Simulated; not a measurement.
# Simulated STM of W(110)-(rectangular two-atom cell)-C, hollow site, part 3 of 3

Wanted: filled- and empty-state images of W(110)-(rectangular two-atom cell)-C, hollow site.

Plane-wave DFT, r2SCAN, built-in PAW (the session's first sound run).

So far, work function, upper face (eV): step 2 (relaxation) 5.58; step 3 (band densities for the images) 5.57.

### 4. The same run with other settings

Level of this step: plane-wave DFT, r2SCAN, built-in PAW; Tersoff-Hamann images.

A run with a changed input: it repeats the earlier run that gave the images with kpoints.mp_grid.grid from [14, 20, 1] to [4, 5, 1]; its output block differs too.

Input file input.yaml:

```yaml
crystal:
  lattice:
    - [4.4689148571, 0.0, 0.0]
    - [0.0, 3.16, 0.0]
    - [0.0, 0.0, 25.5960701696]
  atoms:
    - { symbol: W, position: [0.0, 0.0, 0.3320822276] }
    - { symbol: W, position: [0.5, 0.5, 0.3320822276] }
    - { symbol: W, position: [0.0, 0.5, 0.4193791218] }
    - { symbol: W, position: [0.5, 0.0, 0.4193791218] }
    - { symbol: W, position: [0.0007898835, 0.0, 0.5047683333] }
    - { symbol: W, position: [0.4979158312, 0.5, 0.5090893916] }
    - { symbol: W, position: [-0.0062991702, 0.5, 0.5925682593] }
    - { symbol: W, position: [0.4922464716, 0.0, 0.597081849] }
    - { symbol: C, position: [0.9105195116, 0.0, 0.6374412523] }
kpoints:
  mp_grid: { grid: [4, 5, 1] }
hamiltonian:
  xc: r2scan
scf:
  occupations: { method: fermi_dirac, width: 0.05 }
  convergence: { dr2_threshold: 1.0e-09 }
  n_extra_bands: 20
efield:
  axis: 3
  dipole_correction: true
  ramp_position: 0.97
  ramp_width: 0.06
output:
  band_densities: [{ e_range: [-0.7, 0] }, { e_range: [0, 0.7] }]
  write_potential: true
  write_density: true
  volumetric_format: npy
```

On the command line:

```console
$ dft run input.yaml --threads 4 --pin off --max-ram 6144MiB --backend cpu --events-out ev --progress --plain --runs-dir out
```

Numbers of over 12 decimals in the logs are rounded to 6 here.

Output:

```text
[...]
Crystal: 9 atoms, lattice volume = 361.462 Å³
Basis set: ecut = 500 eV, 9123 PW (Γ), exchange–correlation on 144×96×768 points (64 copies of the dense FFT grid, shifted against one another)
Bands: 78, of which v1, the nominal top of the filled ones, is band 58 counted from 1 (57 counted from 0)
Symmetry: 2 space group operations
[...]
k-points: 9 of 20 (time reversal used)
[...]
SCF iter   1: F=—  HF=-83423.145312 eV  |F-HF|=—  |Δ(HF+E_count)|=         —  Δρ=9.16e-3  dr2=3.40e0  dr2_τ=5.23e-1  ethr=1.77e-3  p=-0.032 e·Å  D=-1.61e-2 V/Å  ΔV_dip=0.41 eV  dr2_dipole=9.07e-1  V_vac-E_F(+/−)=5.65/5.24 eV  ⟨swp⟩=8.4  Hψ=3317  notcnv=0  defer=46
[...]
SCF iter  13: F=-83423.209193 eV  HF=-83423.209193 eV  |F-HF|=1.89e-10  |Δ(HF+E_count)|=  7.13e-10  Δρ=9.47e-8  dr2=1.01e-10  dr2_τ=6.04e-12  ethr=1.00e-12  p=-0.061 e·Å  D=-3.03e-2 V/Å  ΔV_dip=0.78 eV  dr2_dipole=1.62e-15  V_vac-E_F(+/−)=5.60/4.83 eV  ⟨swp⟩=3.4  Hψ=1284  notcnv=0
SCF 1 converged in 13 iterations: F = -83423.209193 eV  dr2 = 1.01e-10
[...]
SCF converged after 13 iterations
Free energy (F): -83423.209193 eV
[...]
Internal energy: -83423.154700 eV  (E = F + TS)
E sigma→0 (E₀):  -83423.181947 eV
Entropy (-TS):   -0.054493 eV (-6.055 meV/atom)
Fermi energy:    4.806773 eV
Dipole field:    D = -0.030290 V/Å  (p = -0.060505 e·Å, saw-weighted, corrected)
Work function:   Φ+ = 5.6038 eV   Φ− = 4.8285 eV
[...]
--- Band table (eV; the first three rows and the last of 9) ---
  k-point 0: bands = [... 54 lower, 4.0138, 4.4760, 4.8135, 5.1802, 5.6332, 5.7626, 6.1068, 6.2746, ... 16 higher]
  k-point 1: bands = [... 54 lower, 3.6891, 3.8481, 4.4936, 4.8756, 5.3548, 5.7692, 6.2281, 6.4407, ... 16 higher]
  k-point 2: bands = [... 54 lower, 3.1855, 3.4686, 3.9515, 4.0790, 4.2042, 4.8566, 5.5416, 5.8434, ... 16 higher]
  k-point 8: bands = [... 54 lower, 3.8637, 4.7521, 4.8526, 4.9853, 5.2595, 6.4990, 6.6954, 6.7751, ... 16 higher]
--- Band densities, each state counted as filled ---
  window                                       electrons  max residual (eV)  cut levels
  e_range: [-0.7, 0]                            3.700000             3.3e-6           0
  e_range: [0, 0.7]                             3.900000             1.1e-4           0
```

Elapsed: 29 s, on 4 threads of Arm Neoverse V1, shared host; peak memory 1.5 GiB; 1.9 min of CPU time.

```csv
quantity,this run,earlier run,difference
"work function, upper face (eV)",5.604,5.571,0.033
"work function, lower face (eV)",4.828,5.013,-0.18
dipole along the normal (e·Å),-0.06051,-0.04355,-0.017
decay constant at -0.7 V (Å⁻¹),1.459,1.473,-0.013
"corrugation at -0.7 V, setpoint from 3 Å (Å)",0.2768,0.4657,-0.19
decay constant at +0.7 V (Å⁻¹),1.385,1.370,0.016
"corrugation at +0.7 V, setpoint from 3 Å (Å)",0.6693,0.5741,0.095
```

What moves beyond 0.01 in its unit (for the dipole 0.5 % and 5e-5 e·Å, for corrugations under 0.1 Å a tenth of their size): dipole along the normal (-0.017 e·Å), corrugation at -0.7 V, setpoint from 3 Å (-0.189 Å), work function, lower face (-0.184 eV), corrugation at +0.7 V, setpoint from 3 Å (+0.0951 Å) and work function, upper face (+0.0329 eV), among others.

The change shows in the results, which are not taken further.

### 5. The same run with other settings: basis.ecutrho_ratio = 12

Another changed input: it repeats the earlier run that gave the images with basis.ecutrho_ratio to 12; its output block differs too.

input.yaml: that of step 4 with these lines changed.

```diff
@@ -16,3 +16,3 @@
 kpoints:
-  mp_grid: { grid: [4, 5, 1] }
+  mp_grid: { grid: [14, 20, 1] }
 hamiltonian:
@@ -33 +33,3 @@
   volumetric_format: npy
+basis:
+  ecutrho_ratio: 12
```

Output:

```text
[...]
Crystal: 9 atoms, lattice volume = 361.462 Å³
Basis set: ecut = 500 eV, 9123 PW (Γ), exchange–correlation on 240×160×1296 points (64 copies of the dense FFT grid, shifted against one another)
Bands: 78, of which v1, the nominal top of the filled ones, is band 58 counted from 1 (57 counted from 0)
Symmetry: 2 space group operations
[...]
k-points: 88 of 280 (time reversal used)
[...]
SCF iter   1: F=—  HF=-83423.206901 eV  |F-HF|=—  |Δ(HF+E_count)|=         —  Δρ=8.36e-3  dr2=2.19e0  dr2_τ=5.07e-1  ethr=1.77e-3  p=-0.032 e·Å  D=-1.61e-2 V/Å  ΔV_dip=0.41 eV  dr2_dipole=4.78e-1  V_vac-E_F(+/−)=5.63/5.22 eV  ⟨swp⟩=8.5  Hψ=32191  notcnv=0  defer=492
[...]
SCF iter  11: F=-83423.297723 eV  HF=-83423.297723 eV  |F-HF|=9.31e-10  |Δ(HF+E_count)|=   1.80e-9  Δρ=1.59e-7  dr2=2.22e-10  dr2_τ=1.88e-11  ethr=1.00e-12  p=-0.044 e·Å  D=-2.18e-2 V/Å  ΔV_dip=0.56 eV  dr2_dipole=7.14e-12  V_vac-E_F(+/−)=5.57/5.01 eV  ⟨swp⟩=15.0  Hψ=26455  notcnv=0
SCF 1 converged in 11 iterations: F = -83423.297723 eV  dr2 = 2.22e-10
[...]
WARN: The input density's exchange-correlation potential varies sharply where the density is thin. Do not read a vacuum level from v_tot or v_xc, or from such a field of the output density. On a cell that repeats whose density bears no net charge and no dipole along the vacuum's axis use v_es (v_loc + v_h of the components); under efield.dipole_correction with no amplitude use v_es + v_field, which holds any external [...]
SCF converged after 11 iterations
Free energy (F): -83423.297723 eV
[...]
Internal energy: -83423.251894 eV  (E = F + TS)
E sigma→0 (E₀):  -83423.274809 eV
Entropy (-TS):   -0.045829 eV (-5.092 meV/atom)
Fermi energy:    4.774632 eV
Dipole field:    D = -0.021801 V/Å  (p = -0.043550 e·Å, saw-weighted, corrected)
Work function:   Φ+ = 5.5709 eV   Φ− = 5.0129 eV
[...]
--- Band table (eV; the first three rows and the last of 88) ---
  k-point 0: bands = [... 54 lower, 3.9557, 4.4325, 4.8105, 5.1261, 5.5726, 5.7133, 6.0568, 6.2421, ... 16 higher]
  k-point 1: bands = [... 54 lower, 3.9052, 4.3442, 4.7632, 5.1544, 5.5632, 5.8065, 6.1062, 6.2127, ... 16 higher]
  k-point 2: bands = [... 54 lower, 3.6631, 4.2564, 4.6705, 5.1164, 5.6040, 5.8921, 6.0872, 6.2360, ... 16 higher]
  k-point 87: bands = [... 54 lower, 3.8974, 5.3573, 5.3653, 5.6503, 5.6606, 6.6119, 6.8270, 6.8485, ... 16 higher]
--- Band densities, each state counted as filled ---
  window                                       electrons  max residual (eV)  cut levels
  e_range: [-0.7, 0]                            3.228571             5.2e-6           0
  e_range: [0, 0.7]                             4.178571             3.4e-4           0
```

Wall time 3.4 min (4 threads); peak memory 4.8 GiB.

Tip height over the top atom over a1 and a2. Constant current at the density 1.132e-05 e/Å^3, sample bias -0.7 V.

Values in Å, 12 rows by 16 columns, each cell a mean:
```
3.16 3.14 3.11 3.07 3.04 3.02 3.00 3.00 3.00 3.02 3.05 3.08 3.11 3.14 3.16 3.16
3.12 3.11 3.08 3.05 3.02 3.00 2.99 2.98 2.98 2.99 3.01 3.04 3.07 3.10 3.12 3.13
3.07 3.06 3.04 3.02 3.00 2.98 2.97 2.96 2.96 2.96 2.96 2.98 3.01 3.03 3.06 3.07
2.98 2.99 2.98 2.98 2.97 2.96 2.95 2.94 2.92 2.90 2.89 2.89 2.90 2.93 2.95 2.97
2.91 2.93 2.94 2.95 2.95 2.94 2.93 2.92 2.89 2.86 2.82 2.80 2.80 2.81 2.85 2.88
2.86 2.89 2.91 2.93 2.93 2.93 2.93 2.91 2.87 2.83 2.78 2.74 2.72 2.74 2.77 2.82
2.88 2.91 2.93 2.94 2.94 2.94 2.93 2.91 2.88 2.84 2.80 2.77 2.76 2.78 2.81 2.85
2.95 2.96 2.97 2.96 2.96 2.95 2.94 2.93 2.91 2.88 2.86 2.85 2.86 2.88 2.91 2.94
3.03 3.03 3.02 3.00 2.99 2.97 2.96 2.95 2.94 2.93 2.93 2.94 2.96 2.99 3.01 3.03
3.11 3.09 3.07 3.04 3.02 3.00 2.98 2.98 2.97 2.98 3.00 3.02 3.05 3.08 3.10 3.11
3.15 3.13 3.10 3.07 3.03 3.01 3.00 2.99 3.00 3.01 3.04 3.07 3.10 3.13 3.15 3.15
3.16 3.14 3.11 3.08 3.04 3.02 3.01 3.00 3.01 3.03 3.05 3.09 3.12 3.15 3.17 3.17
```
Columns: a1 from 0 to 0.967; rows upwards: a2 from 0 to 0.95.

Tip height over the top atom over a1 and a2. Constant current at the density 2.489e-05 e/Å^3, sample bias +0.7 V.

Values in Å, 12 rows by 16 columns, each cell a mean:
```
3.25 3.23 3.18 3.12 3.05 2.98 2.91 2.87 2.86 2.89 2.96 3.05 3.13 3.19 3.23 3.25
3.21 3.19 3.15 3.09 3.02 2.95 2.89 2.85 2.84 2.87 2.93 3.01 3.09 3.15 3.19 3.21
3.15 3.13 3.09 3.03 2.97 2.91 2.86 2.82 2.81 2.83 2.88 2.95 3.02 3.08 3.13 3.15
3.05 3.03 3.00 2.95 2.90 2.85 2.81 2.78 2.77 2.77 2.80 2.86 2.92 2.98 3.02 3.05
2.95 2.94 2.91 2.88 2.84 2.81 2.78 2.76 2.74 2.73 2.74 2.77 2.82 2.87 2.91 2.94
2.88 2.87 2.86 2.83 2.81 2.78 2.76 2.74 2.72 2.71 2.70 2.71 2.75 2.80 2.84 2.87
2.91 2.90 2.88 2.85 2.82 2.79 2.77 2.75 2.73 2.72 2.72 2.74 2.78 2.83 2.88 2.90
3.01 2.99 2.96 2.92 2.88 2.83 2.80 2.77 2.76 2.75 2.78 2.82 2.88 2.94 2.98 3.00
3.11 3.09 3.05 3.00 2.94 2.89 2.84 2.80 2.79 2.80 2.85 2.91 2.98 3.04 3.08 3.11
3.19 3.17 3.13 3.07 3.01 2.94 2.88 2.84 2.83 2.85 2.91 2.99 3.07 3.13 3.17 3.19
3.24 3.22 3.17 3.11 3.04 2.97 2.91 2.86 2.85 2.88 2.95 3.03 3.11 3.18 3.22 3.24
3.26 3.24 3.19 3.13 3.06 2.98 2.92 2.87 2.86 2.90 2.97 3.05 3.13 3.20 3.24 3.26
```
Columns: a1 from 0 to 0.967; rows upwards: a2 from 0 to 0.95.

```csv
quantity,this run,earlier run,difference
"work function, upper face (eV)",5.571,5.571,-3.5e-6
"work function, lower face (eV)",5.013,5.013,1.3e-6
dipole along the normal (e·Å),-0.04355,-0.04355,2.9e-7
decay constant at -0.7 V (Å⁻¹),1.473,1.473,1.9e-7
"corrugation at -0.7 V, setpoint from 3 Å (Å)",0.4656,0.4657,-1.1e-4
decay constant at +0.7 V (Å⁻¹),1.370,1.370,1.6e-5
"corrugation at +0.7 V, setpoint from 3 Å (Å)",0.5739,0.5741,-2.1e-4
```

Nothing in the table moves by 0.01 in its unit (for the dipole 0.5 % and 5e-5 e·Å).

### 6. Summary of results

```
work function                                                       : 5.57 eV
filled states, sample bias -0.2 V, setpoint the mean density at 3 Å : corrugation 0.62 Å, highest over C
filled states, sample bias -0.2 V, setpoint the mean density at 5 Å : corrugation 0.33 Å, highest 1.0 Å off the nearest upper atom (C)
filled states, sample bias -0.7 V, setpoint the mean density at 3 Å : corrugation 0.47 Å, highest over C
filled states, sample bias -0.7 V, setpoint the mean density at 5 Å : corrugation 0.19 Å, highest 1.1 Å off the nearest upper atom (C)
filled states, sample bias -1.5 V, setpoint the mean density at 3 Å : corrugation 0.56 Å, highest over C
filled states, sample bias -1.5 V, setpoint the mean density at 5 Å : corrugation 0.22 Å, highest over C
empty states, sample bias +0.2 V, setpoint the mean density at 3 Å  : corrugation 0.73 Å, highest over C
empty states, sample bias +0.2 V, setpoint the mean density at 5 Å  : corrugation 0.30 Å, highest over C
empty states, sample bias +0.7 V, setpoint the mean density at 3 Å  : corrugation 0.57 Å, highest over C
empty states, sample bias +0.7 V, setpoint the mean density at 5 Å  : corrugation 0.20 Å, highest over C
empty states, sample bias +1.5 V, setpoint the mean density at 3 Å  : corrugation 0.34 Å, highest over C
empty states, sample bias +1.5 V, setpoint the mean density at 5 Å  : corrugation 0.083 Å, highest 0.8 Å off the nearest upper atom (C)
```

**Reading.** The bright spots lie over C or, by bias and height, over a point to the side of C or, by bias and height, over a site between the upper atoms in the filled states and over C or, by bias and height, over a point to the side of C in the empty states, with corrugations from 0.083 to 0.73 Å. Between 3 and 5 Å the density falls as exp(−2κz) with κ from 1.24 to 1.52 Å⁻¹, so the current drops by a factor of 12 to 21 per ångström. The Tersoff-Hamann model takes an s-wave tip and leaves out forces between tip and sample. The in-plane cell was held at the value typed in, not relaxed. Spin-orbit coupling is left out, which matters for the bands of elements this heavy.

[Logs are printed without paths, hosts, clocks, repeated set-up lines and the standing remarks that a program may print on its own settings, such as how far it seeks lower states.]

[Hosts, paths, dates, database ids (printed as entryN), source tags and the programs' standing remarks are cut or masked in the printed files.]
